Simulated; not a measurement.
# Ag chain started as a strip of triangles: one chain at several levels of theory, part 2 of 4

How many channels does the Ag chain started as a strip of triangles carry, and how sure is the answer?

DFT PBE, plane waves, PAW; relaxation of a chain's period (the session's first sound run).

So far. Step 2 (Relaxing the period, level PBE, cutoff 420 eV): The cell's length comes to 2.740 Å with no moment.

### 3. The wire at its relaxed period, level PBE, cutoff 420 eV

This step: DFT PBE, plane waves, PAW; channels and complex bands of a perfect chain.

At the relaxed period the Bloch states of the perfect chain are found at each energy: those that move forward count the open channels, and those that decay describe how a disturbance dies away inside the wire itself. An energy step of 0.035 eV is under the 0.039 eV that the program asks for its thermal average at 300 K.

input.yaml

```yaml
crystal:
  lattice:
    - [9.0, 0.0, 0.0]
    - [0.0, 7.5, 0.0]
    - [0.0, 0.0, 2.7400862834]
  atoms:
    - { symbol: Ag, position: [0.367040534, 0.5, 0.0] }
    - { symbol: Ag, position: [0.632959466, 0.5, 0.5] }
kpoints:
  mp_grid: { grid: [1, 1, 30] }
  band_path: { path: ["Γ", Z], npoints: 60 }
scf:
  occupations: { method: fermi_dirac, width: 0.05 }
hamiltonian:
  xc: pbe
output:
  transmission:
    e_range: [-2, 2]
    de: 0.035
    kmesh: [1, 1]
    reduced_basis: true
    leads: [[0, 0]]
  dos: { projected: true, e_range: [-6, 4] }
  write_potential: true
  write_density: true
  volumetric_format: npy
  elf: true
```

Command:

```
$ dft run input.yaml --threads 4 --pin off --max-ram 8192MiB --backend cpu --events-out ev --progress --plain --runs-dir out
```

Numbers of over 12 decimals in the logs are rounded to 6 here.

Output:

```text
[...]
Crystal: 2 atoms, lattice volume = 184.956 Å³
Basis set: ecut = 420 eV, 3663 PW (Γ)
Bands: 23, of which v1, the nominal top of the filled ones, is band 19 counted from 1 (18 counted from 0)
Symmetry: 8 space group operations
[...]
k-points: 16 of 30
[...]
SCF iter   1: F=—  HF=-15179.142846 eV  |F-HF|=—  |Δ(HF+E_count)|=         —  Δρ=1.21e-3  dr2=6.03e-3  ethr=1.77e-3  ⟨swp⟩=5.9  Hψ=1597  notcnv=0
[...]
SCF iter   7: F=-15179.143439 eV  HF=-15179.143439 eV  |F-HF|=1.00e-8  |Δ(HF+E_count)|=   3.13e-7  Δρ=2.17e-6  dr2=1.17e-8  ethr=2.63e-10  ⟨swp⟩=4.1  Hψ=1022  notcnv=0
SCF 1 converged in 7 iterations: F = -15179.143439 eV  dr2 = 1.17e-8
[...]
NSCF: frozen V_eff on 61 k-points
transmission: 4 of 24 steps passed
transmission: 8 of 24 steps passed
[...]
transmission: 24 of 24 steps passed
WARN: The output density's exchange-correlation potential varies sharply where the density is thin. Do not read a vacuum level from v_tot or v_xc, or from such a field of the output density. On a cell that repeats whose density bears no net charge and no dipole along the vacuum's axis use v_es (v_loc + v_h of the components); under efield.dipole_correction with no amplitude use v_es + v_field, which holds any externa [...]
SCF converged after 7 iterations
Free energy (F): -15179.143439 eV
[...]
Internal energy: -15179.136326 eV  (E = F + TS)
E sigma→0 (E₀):  -15179.139883 eV
Entropy (-TS):   -0.007113 eV (-3.556 meV/atom)
Fermi energy:    -0.370660 eV
[...]
--- Band table (eV; the first three rows and the last of 16) ---
  k-point 0: bands = [... 15 lower, -3.2680, -3.2321, -3.0930, -2.7789, -0.6728, 1.5300, 1.5793, 3.9402]
  k-point 1: bands = [... 15 lower, -3.2775, -3.2301, -3.1138, -2.7892, -0.6480, 1.5660, 1.6177, 3.9688]
  k-point 2: bands = [... 15 lower, -3.3022, -3.2290, -3.1738, -2.8110, -0.5747, 1.6720, 1.7304, 4.0366]
  k-point 15: bands = [... 15 lower, -3.4877, -2.9152, -2.9152, 2.1080, 2.1080, 4.9091, 4.9091, 6.9607]
--- Transmission ---
  basis      : 595 plane waves across, 4 finite elements along
  points     : 1, standing for a mesh of 1 x 1
  filling    : by the input's occupations and mesh, since the crystals that have channels conduct as metals do. If one of these is a semiconductor, that mesh has misplaced its level
  energies   : 115 from -2.000000 to 1.990000 eV about the Fermi level, 0.035000 eV apart; the leads are filled to 0.000000 eV, and channels, transmission and decay are at -0.005000 eV
  crystal 0  : Ag2, at the sites [0, 0], period 2.7401 Å: whole cells are its period
    offset         : up to 0.0000 Å between an atom of the period and one for which it stands
    filled         : 2.1 meV over the level at which it is neutral
    channels       : 2.000000e0 a spin
    conductance    : 2.2957e14 S/m² at 300 K; may be off by some 0.0 % by where its bands' edges are placed, 0.0 % from the distance to neutral
```

It took 17 s on 4 threads of Intel Xeon 6975P-C (Granite Rapids), shared host; peak memory 0.76 GiB; 57 s of CPU time.

The column dr2 measures how far the density is from self-consistency, as an energy; F and HF (Harris–Foulkes) agree once it is small.

Numbers from this step:

```yaml
energy_at_zero_smearing: -15179.1399 eV
channels_at_the_energy_nearest_the_fermi_level_one_spin: 2
conductance_of_the_lead_as_this_run_defines_it: 2.000 G₀
band_gap: 0 eV
```

Open channels of the lead, one spin against energy, zero at the Fermi level:

| energy (eV) | open channels of the lead, one spin |
| --- | --- |
| -2.00 | 1 |
| -1.90 | 1 |
| -1.79 | 1 |
| -1.69 | 1 |
| -1.58 | 1 |
| -1.48 | 1 |
| -1.37 | 1 |
| -1.23 | 1 |
| -1.12 | 1 |
| -1.02 | 1 |
| -0.92 | 1 |
| -0.81 | 1 |
| -0.70 | 1 |
| -0.60 | 1 |
| -0.49 | 1 |
| -0.39 | 1 |
| -0.28 | 2 |
| -0.18 | 2 |
| -0.07 | 2 |
| -0.01 | 2 |
| 0.07 | 2 |
| 0.17 | 2 |
| 0.28 | 2 |
| 0.38 | 2 |
| 0.48 | 2 |
| 0.59 | 2 |
| 0.69 | 2 |
| 0.80 | 2 |
| 0.91 | 2 |
| 1.01 | 2 |
| 1.11 | 2 |
| 1.22 | 2 |
| 1.36 | 2 |
| 1.47 | 2 |
| 1.57 | 2 |
| 1.68 | 2 |
| 1.78 | 2 |
| 1.89 | 2 |
| 1.99 | 4 |

The slowest values at each energy, most degenerate partners merged, listed up to 1.5 1/Å. Im kz of the slowest decaying states against energy, zero at the Fermi level:

| energy (eV) | decay 1 (Å⁻¹) | decay 2 (Å⁻¹) | decay 3 (Å⁻¹) | decay 4 (Å⁻¹) |
| --- | --- | --- | --- | --- |
| -2.0000 | 0.319 | 0.373 | 0.380 | 0.488 |
| -1.7550 | 0.367 | 0.418 | 0.447 | 0.478 |
| -1.5100 | 0.400 | 0.444 | 0.458 | 0.507 |
| -1.2650 | 0.421 | 0.427 | 0.462 | 0.557 |
| -0.9850 | 0.374 | 0.437 | 0.474 | 0.606 |
| -0.7400 | 0.308 | 0.444 | 0.478 | 0.631 |
| -0.4950 | 0.210 | 0.445 | 0.477 | 0.643 |
| -0.2500 | 0.442 | 0.471 | 0.651 | 0.709 |
| -0.0050 | 0.434 | 0.460 | 0.656 | 0.737 |
| 0.2400 | 0.421 | 0.444 | 0.659 | 0.763 |
| 0.4850 | 0.403 | 0.422 | 0.659 | 0.787 |
| 0.7650 | 0.376 | 0.390 | 0.655 | 0.812 |
| 1.0100 | 0.344 | 0.353 | 0.649 | 0.833 |
| 1.2550 | 0.304 | 0.308 | 0.640 | 0.852 |
| 1.5000 | 0.247 | 0.250 | 0.629 | 0.852 |
| 1.7450 | 0.157 | 0.173 | 0.614 | 0.816 |

Electronic bands along the path, in eV, zero at the Fermi level:

| point | band 16 | band 17 | band 18 | band 19 | band 20 | band 21 | band 22 | band 23 |
| --- | --- | --- | --- | --- | --- | --- | --- | --- |
| Γ | -2.90 | -2.86 | -2.72 | -2.41 | -0.30 | 1.90 | 1.95 | 4.31 |
| halfway | -3.07 | -3.04 | -3.03 | -1.84 | 0.96 | 3.61 | 3.70 | 5.54 |
| Z | -3.12 | -2.54 | -2.54 | 2.48 | 2.48 | 5.28 | 5.28 | 7.33 |

ELF in the ca plane at fractional y = 0.500, with atoms of Ag within 0.2 Å of it. It is the smooth field of the valence electrons, not physical close to the nuclei.

Ten even steps from '_' (0.00) to '@' (0.86), each cell a mean:
```
____________________________
____________________________
..........__________........
............................
::::......................::
::::::::::::::::::::::::::::
::::::::--==++++++==--::::::
::::::==++**######**++==::::
::::--==**##@@@@@@##**==--::
::::::==++**##%%##**++==::::
::::::::--==++++++==--::::::
::::::::::::::::::::::::::::
------::::::::::::::::::----
****++==--::::::::::--==++**
@@%%##**==::::::::::==**##%%
@@%%##**==::::::::::==**##%%
****++==--::::::::::--==++**
------::::::::::::::::::----
............::::::..........
............................
............................
____________________________
____________________________
____________________________
```
Columns run along c (2.7 Å), rows up along a (9.0 Å). Atoms in or near the plane, at fractional coordinates: Ag at (0.00, 0.37), Ag at (0.50, 0.63).

Electrostatic potential energy in the ca plane at fractional y = 0.500, with atoms of Ag within 0.2 Å of it. With pseudopotentials it is smooth inside the atoms' cores, unlike the true potential.

Ten even steps from '_' (-41 eV) to '@' (4 eV), each cell a mean:
```
@@@@@@@@@@@@@@@@@@@@@@@@@@@@
@@@@@@@@@@@@@@@@@@@@@@@@@@@@
@@@@@@@@@@@@@@@@@@@@@@@@@@@@
@@@@@@@@@@@@@@@@@@@@@@@@@@@@
@@@@@@@@@@@@@@@@@@@@@@@@@@@@
@@@@@@@@%%%%%%%%%%%%%%@@@@@@
@@@@%%##**++==--==++**##%%@@
@@%%##++--..______..--++##%%
%%%%**==..__________..==**%%
@@%%##++::..______..::++##%%
@@@@%%##**==------==**##%%@@
%%%%%%%%%%%%%%##%%%%%%%%%%%%
++****##%%%%@@@@@@%%%%##****
....::==**%%%%@@%%%%**==::..
______::==**%%%%%%**==::____
______::==##%%%%%%##==::____
..::--==**%%@@@@@@%%**==--::
****##%%%%@@@@@@@@@@%%%%##**
@@@@@@@@@@@@@@@@@@@@@@@@@@@@
@@@@@@@@@@@@@@@@@@@@@@@@@@@@
@@@@@@@@@@@@@@@@@@@@@@@@@@@@
@@@@@@@@@@@@@@@@@@@@@@@@@@@@
@@@@@@@@@@@@@@@@@@@@@@@@@@@@
@@@@@@@@@@@@@@@@@@@@@@@@@@@@
```
Columns run along c (2.7 Å; values clipped at the 3rd and 97th percentile), rows up along a (9.0 Å). Atoms in or near the plane, at fractional coordinates: Ag at (0.00, 0.37), Ag at (0.50, 0.63).

Valence density in the ca plane at fractional y = 0.500, with atoms of Ag within 0.2 Å of it. It is the smooth field of the valence electrons, not physical close to the nuclei.

Ten steps, logarithmic in the rise over the least value, from '_' (0 e/Å³) to '@' (20 e/Å³), each cell a mean:
```
____________________________
____________________________
____________________________
____________________________
____________________________
______......::::::......____
......::--==++++++==--::....
....::==**##%%%%%%##**==::..
..::--++##%%@@@@@@%%##++--::
....::==**##%%@@%%##**==::..
......::--++++**++++--::....
........::::::::::::::......
====--::::..........::::--==
####**++--::......::--++**##
@@@@%%##++--::..::--++##%%@@
@@@@%%##==--::..::--==##%%@@
####**==--::......::--==**##
----::::....______....::::--
....______________________..
____________________________
____________________________
____________________________
____________________________
____________________________
```
Columns run along c (2.7 Å), rows up along a (9.0 Å). Atoms in or near the plane, at fractional coordinates: Ag at (0.00, 0.37), Ag at (0.50, 0.63).

By hand: the program gives 2.2957 × 10^14 S/m² over the cell's cross-section of 67.50 Å² = 6.750 × 10^-19 m², so one cell conducts 1.550 × 10^-4 S. Divided by G0 = 2e²/h = 7.748 × 10^-5 S this is 2.00 G0, a resistance of 6.45 kΩ.

At the computed energy nearest the Fermi level there are 2 channels a spin, and the thermal average gives 2.00 G₀.

### 4. Relaxing the period, cutoff 500 eV

This step: DFT r2SCAN, plane waves, PAW; relaxation of a chain's period.

The relaxation is repeated under another functional. r2SCAN also reads the kinetic-energy density; it often gives larger moments and wider gaps than PBE, at a higher cost. Against the first PBE run of this kind, the cutoff is 500 eV against 420.

input.yaml

```yaml
crystal:
  lattice:
    - [9.0, 0.0, 0.0]
    - [0.0, 7.5, 0.0]
    - [0.0, 0.0, 2.83765]
  atoms:
    - { symbol: Ag, position: [0.365311111, 0.5, 0.0], spin: 0.5 }
    - { symbol: Ag, position: [0.634688889, 0.5, 0.5], spin: 0.5 }
magnetization:
  spin_polarized: true
kpoints:
  mp_grid: { grid: [1, 1, 29] }
scf:
  occupations: { method: fermi_dirac, width: 0.05 }
hamiltonian:
  xc: r2scan
relax:
  cell: { fix: [a, b, alpha, beta, gamma] }
  max_steps: 60
```

Output:

```text
[...]
Crystal: 2 atoms, lattice volume = 191.541 Å³
Basis set: ecut = 500 eV, 4877 PW (Γ), exchange–correlation on 288×240×96 points (64 copies of the dense FFT grid, shifted against one another)
Bands: 24, of which v1, the nominal top of the filled ones, is band 19 counted from 1 (18 counted from 0)
Symmetry: 8 space group operations
[...]
0.000000       0.000000      -0.012115
  P = ⅓ Tr σ = -0.0053 GPa (-0.053 kbar)
--- Relaxed structure (5 steps of the walk, 5 accepted, 1 SCFs on fresh bases) ---
[...]
cell:  # Å, volume = 181.7228 Å³
    - [9.0, 0.0, 0.0]
    - [0.0, 7.5, 0.0]
    - [0.0, 0.0, 2.692190]
  atoms:
    - { symbol: Ag, position: [0.368237, 0.5, 0.0] }
    - { symbol: Ag, position: [0.631763, 0.5, 0.500000] }
[key lines of the parts left out:]
SCF converged after 7 iterations
Magnetization: 0.0000 μB (19.0000 up, 19.0000 down)
Free energy (F): -15205.475225 eV
Fermi energy:    -0.262777 eV
```

Elapsed: 28 s, on 4 threads; peak memory 1 GiB; 1.7 min of CPU time.

Step by step:

| step | energy less that of the first step (eV) | largest force component (eV/Å) | pressure (GPa) | volume (Å³) |
| --- | --- | --- | --- | --- |
| 1 | 0.0000 | 0.4532 | -0.97 | 191.54 |
| 2 | -0.0669 | 0.2306 | 0.01 | 185.37 |
| 3 | -0.0783 | 0.0453 | -0.05 | 183.16 |
| 4 | -0.0799 | 0.0182 | 0.04 | 181.49 |
| 5 | -0.0799 | 0.0007 | 0.00 | 181.72 |
| 6* | -0.0792 | 0.0007 | -0.01 | 181.72 |

Relaxation steps marked * repeat the geometry before them on a plane-wave basis chosen anew for their cell, so energy and pressure can jump there.

Forces are held to the 8 operations that the run works with; a distortion that breaks them can't arise in this run.

| cell as run | before | after | change |
| --- | --- | --- | --- |
| c (Å) | 2.838 | 2.692 | -5.1 % |

The atoms that moved most (Å, along periodic axes as changes of fractional coordinates times the final cell, across vacuum about the mean position):

| atom | dx | dy | dz | length |
| --- | --- | --- | --- | --- |
| Ag1 | 0.026 | 0.000 | 0.000 | 0.026 |
| Ag2 | -0.026 | 0.000 | 0.000 | 0.026 |

The relaxed structure:

```xyz
2
Lattice="9.0000 0.0000 0.0000 0.0000 7.5000 0.0000 0.0000 0.0000 2.6922" Properties=species:S:1:pos:R:3
Ag    3.3141    3.7500    0.0000
Ag    5.6859    3.7500    1.3461
```

The cell's length comes to 2.692 Å, -1.7 % against the first run, with no moment.

### 5. The perfect wire, level r2SCAN, cutoff 500 eV

This step: DFT r2SCAN, plane waves, PAW; channels and complex bands of a perfect chain.

The channels are counted again under r2SCAN, at the period that it gave. Its window is narrower, to save time.

input.yaml

```yaml
crystal:
  lattice:
    - [9.0, 0.0, 0.0]
    - [0.0, 7.5, 0.0]
    - [0.0, 0.0, 2.6921898893]
  atoms:
    - { symbol: Ag, position: [0.368236685, 0.5, 0.0] }
    - { symbol: Ag, position: [0.631763315, 0.5, 0.5] }
kpoints:
  mp_grid: { grid: [1, 1, 30] }
  band_path: { path: ["Γ", Z], npoints: 60 }
scf:
  occupations: { method: fermi_dirac, width: 0.05 }
hamiltonian:
  xc: r2scan
output:
  transmission:
    e_range: [-0.7, 0.7]
    de: 0.035
    kmesh: [1, 1]
    reduced_basis: true
    leads: [[0, 0]]
  dos: { projected: true, e_range: [-6, 4] }
```

Output:

```text
[...]
Crystal: 2 atoms, lattice volume = 181.723 Å³
Basis set: ecut = 500 eV, 4579 PW (Γ), exchange–correlation on 288×240×80 points (64 copies of the dense FFT grid, shifted against one another)
Bands: 23, of which v1, the nominal top of the filled ones, is band 19 counted from 1 (18 counted from 0)
Symmetry: 8 space group operations
[...]
k-points: 16 of 30
[...]
k-point 15: bands = [... 15 lower, -3.7332, -3.0723, -3.0723, 2.4482, 2.4482, 5.4846, 5.4846, 7.4641]
--- Transmission ---
  basis      : 711 plane waves across, 4 finite elements along
  points     : 1, standing for a mesh of 1 x 1
[...]
crystal 0  : Ag2, at the sites [0, 0], period 2.6922 Å: whole cells are its period
[...]
filled         : 14.1 meV under the level at which it is neutral
    channels       : 2.000000e0 a spin
[...]
[key lines of the parts left out:]
SCF converged after 7 iterations
Free energy (F): -15205.481498 eV
Fermi energy:    -0.275125 eV
```

Elapsed: 13 s, on 4 threads; peak memory 1 GiB; 45 s of CPU time.

The open channels of the lead, one spin by energy, zero at the Fermi level:

| energy (eV) | open channels of the lead, one spin |
| --- | --- |
| -0.700 | 1 |
| -0.630 | 1 |
| -0.560 | 1 |
| -0.490 | 1 |
| -0.420 | 1 |
| -0.350 | 1 |
| -0.315 | 2 |
| -0.245 | 2 |
| -0.175 | 2 |
| -0.105 | 2 |
| -0.035 | 2 |
| 0.000 | 2 |
| 0.035 | 2 |
| 0.105 | 2 |
| 0.175 | 2 |
| 0.245 | 2 |
| 0.315 | 2 |
| 0.350 | 2 |
| 0.420 | 2 |
| 0.490 | 2 |
| 0.560 | 2 |
| 0.630 | 2 |
| 0.700 | 2 |

At the computed energy nearest the Fermi level there are 2 channels a spin, and the thermal average gives 2.00 G₀.

### 6. The relaxed wire

This step: DFT RPBE, plane waves, PAW; relaxation of a chain's period.

The relaxation is repeated under another functional. RPBE strengthens the exchange enhancement and tends to longer, weaker bonds than PBE.

input.yaml

```yaml
crystal:
  lattice:
    - [9.0, 0.0, 0.0]
    - [0.0, 7.5, 0.0]
    - [0.0, 0.0, 2.83765]
  atoms:
    - { symbol: Ag, position: [0.365311111, 0.5, 0.0], spin: 0.5 }
    - { symbol: Ag, position: [0.634688889, 0.5, 0.5], spin: 0.5 }
magnetization:
  spin_polarized: true
kpoints:
  mp_grid: { grid: [1, 1, 29] }
scf:
  occupations: { method: fermi_dirac, width: 0.05 }
hamiltonian:
  xc: rpbe
relax:
  cell: { fix: [a, b, alpha, beta, gamma] }
  max_steps: 60
```

Output:

```text
[...]
Crystal: 2 atoms, lattice volume = 191.541 Å³
Basis set: ecut = 420 eV, 3755 PW (Γ), exchange–correlation on 128×108×40 points (8 copies of the dense FFT grid, shifted against one another)
Bands: 24, of which v1, the nominal top of the filled ones, is band 19 counted from 1 (18 counted from 0)
Symmetry: 8 space group operations
[...]
0.000000      -0.201816       0.000000
        0.000000       0.000000      -0.002789
  P = ⅓ Tr σ = -0.0066 GPa (-0.066 kbar)
--- Relaxed structure (3 steps of the walk, 3 accepted, 1 SCFs on fresh bases) ---
[...]
cell:  # Å, volume = 189.2923 Å³
    - [9.0, 0.0, 0.0]
    - [0.0, 7.5, 0.0]
    - [0.0, 0.0, 2.804330]
  atoms:
    - { symbol: Ag, position: [0.365486, 0.5, 0.0] }
    - { symbol: Ag, position: [0.634514, 0.5, 0.5] }
[key lines of the parts left out:]
SCF converged after 5 iterations
Magnetization: 0.0000 μB (19.0000 up, 19.0000 down)
Free energy (F): -15195.584182 eV
Fermi energy:    -0.283980 eV
```

It took 6.5 s on 4 threads; peak memory 0.53 GiB; 21 s of CPU time.

The steps of the relaxation:

| step | energy less that of the first step (eV) | largest force component (eV/Å) | pressure (GPa) | volume (Å³) |
| --- | --- | --- | --- | --- |
| 1 | 0.0000 | 0.0506 | -0.17 | 191.54 |
| 2 | -0.0023 | 0.0162 | -0.05 | 190.30 |
| 3 | -0.0029 | 0.0088 | -0.01 | 189.29 |
| 4* | -0.0027 | 0.0088 | -0.01 | 189.29 |

Relaxation steps marked * repeat the geometry before them on a plane-wave basis chosen anew for their cell, so energy and pressure can jump there.

The run keeps the 8 symmetry operations that it works with, so distortions that break them were not tested.

| cell as run | before | after | change |
| --- | --- | --- | --- |
| c (Å) | 2.838 | 2.804 | -1.2 % |

The relaxed structure:

```cif
data_structure
_symmetry_space_group_name_H-M 'P 1'
_symmetry_Int_Tables_number 1
_cell_length_a 9.0000
_cell_length_b 7.5000
_cell_length_c 2.8043
_cell_angle_alpha 90.000
_cell_angle_beta 90.000
_cell_angle_gamma 90.000
_cell_volume 189.29
loop_
_atom_site_label
_atom_site_type_symbol
_atom_site_fract_x
_atom_site_fract_y
_atom_site_fract_z
_atom_site_occupancy
Ag1 Ag 0.36549 0.50000 0.00000 1
Ag2 Ag 0.63451 0.50000 0.50000 1
```

The cell's length comes to 2.804 Å, +2.3 % against the first run, with no moment.

The cell shrank by 1.2 % in its periodic edges.

(Part 2 of 4 ends here.)

[Logs are printed without paths, hosts, clocks, repeated set-up lines and the standing remarks that a program may print on its own settings, such as how far it seeks lower states.]

[Hosts, paths, dates, database ids (printed as entryN), source tags and the programs' standing remarks are cut or masked in the printed files.]
